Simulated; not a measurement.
**Os(0001) / 5.5 Å vacuum / Zn(0001): current against voltage**

The cell holds 23 atoms: 12 Os and 11 Zn. Cell: a = 2.734 Å, b = 2.734 Å, c = 66.754 Å, α = 90.0°, β = 90.0°, γ = 120.0°. It derives from Os and Zn. Regions: left lead, 12 atoms (12 Os); right lead, 11 atoms (11 Zn). Vacuum lies along c.

```yaml
method: plane-wave DFT, PBEsol, PAW files; density and current solved under bias between two reservoirs (Landauer), atoms on ideal sites; PAW set soft_1 (and 1 further level or step)
program: unnamed code
settings_of_one_run: cutoff 420 eV, 8×8×1 k-mesh, Fermi-Dirac occupations, smearing width 0.1 eV, left face Os(0001), right face Zn(0001), gap 5.5 A, plane to plane, PAW set soft 1
cost: 2 runs, 17 min in all on 4 threads of Arm Neoverse V1, shared host (the runs of this entry)
notes: The program’s warnings: xc potential rough in thin density. Spin-orbit coupling is left out, which matters for Os.
conductance_at_0_v: 1.5e13 S/m²
current_density_at_minus_1p6_v: -1.82e13 A/m²
current_density_at_minus_0p8_v: -1.04e13 A/m²
current_density_at_0p8_v: 2.29e13 A/m²
current_density_at_1p6_v: 4.79e13 A/m²
voltage_drop_at_1p6_v: 1.55 V
```

The junction passes 4.8e13 A/m² at 1.6 V and has a conductance of 1.5e13 S/m² at 0 V. With 0.013 G0 per surface cell the junction is in the tunnelling regime.

[Logs are printed without paths, hosts, clocks, repeated set-up lines and the standing remarks that a program may print on its own settings, such as how far it seeks lower states.]

[Hosts, paths, dates, database ids (printed as entryN), source tags and the programs' standing remarks are cut or masked in the printed files.]
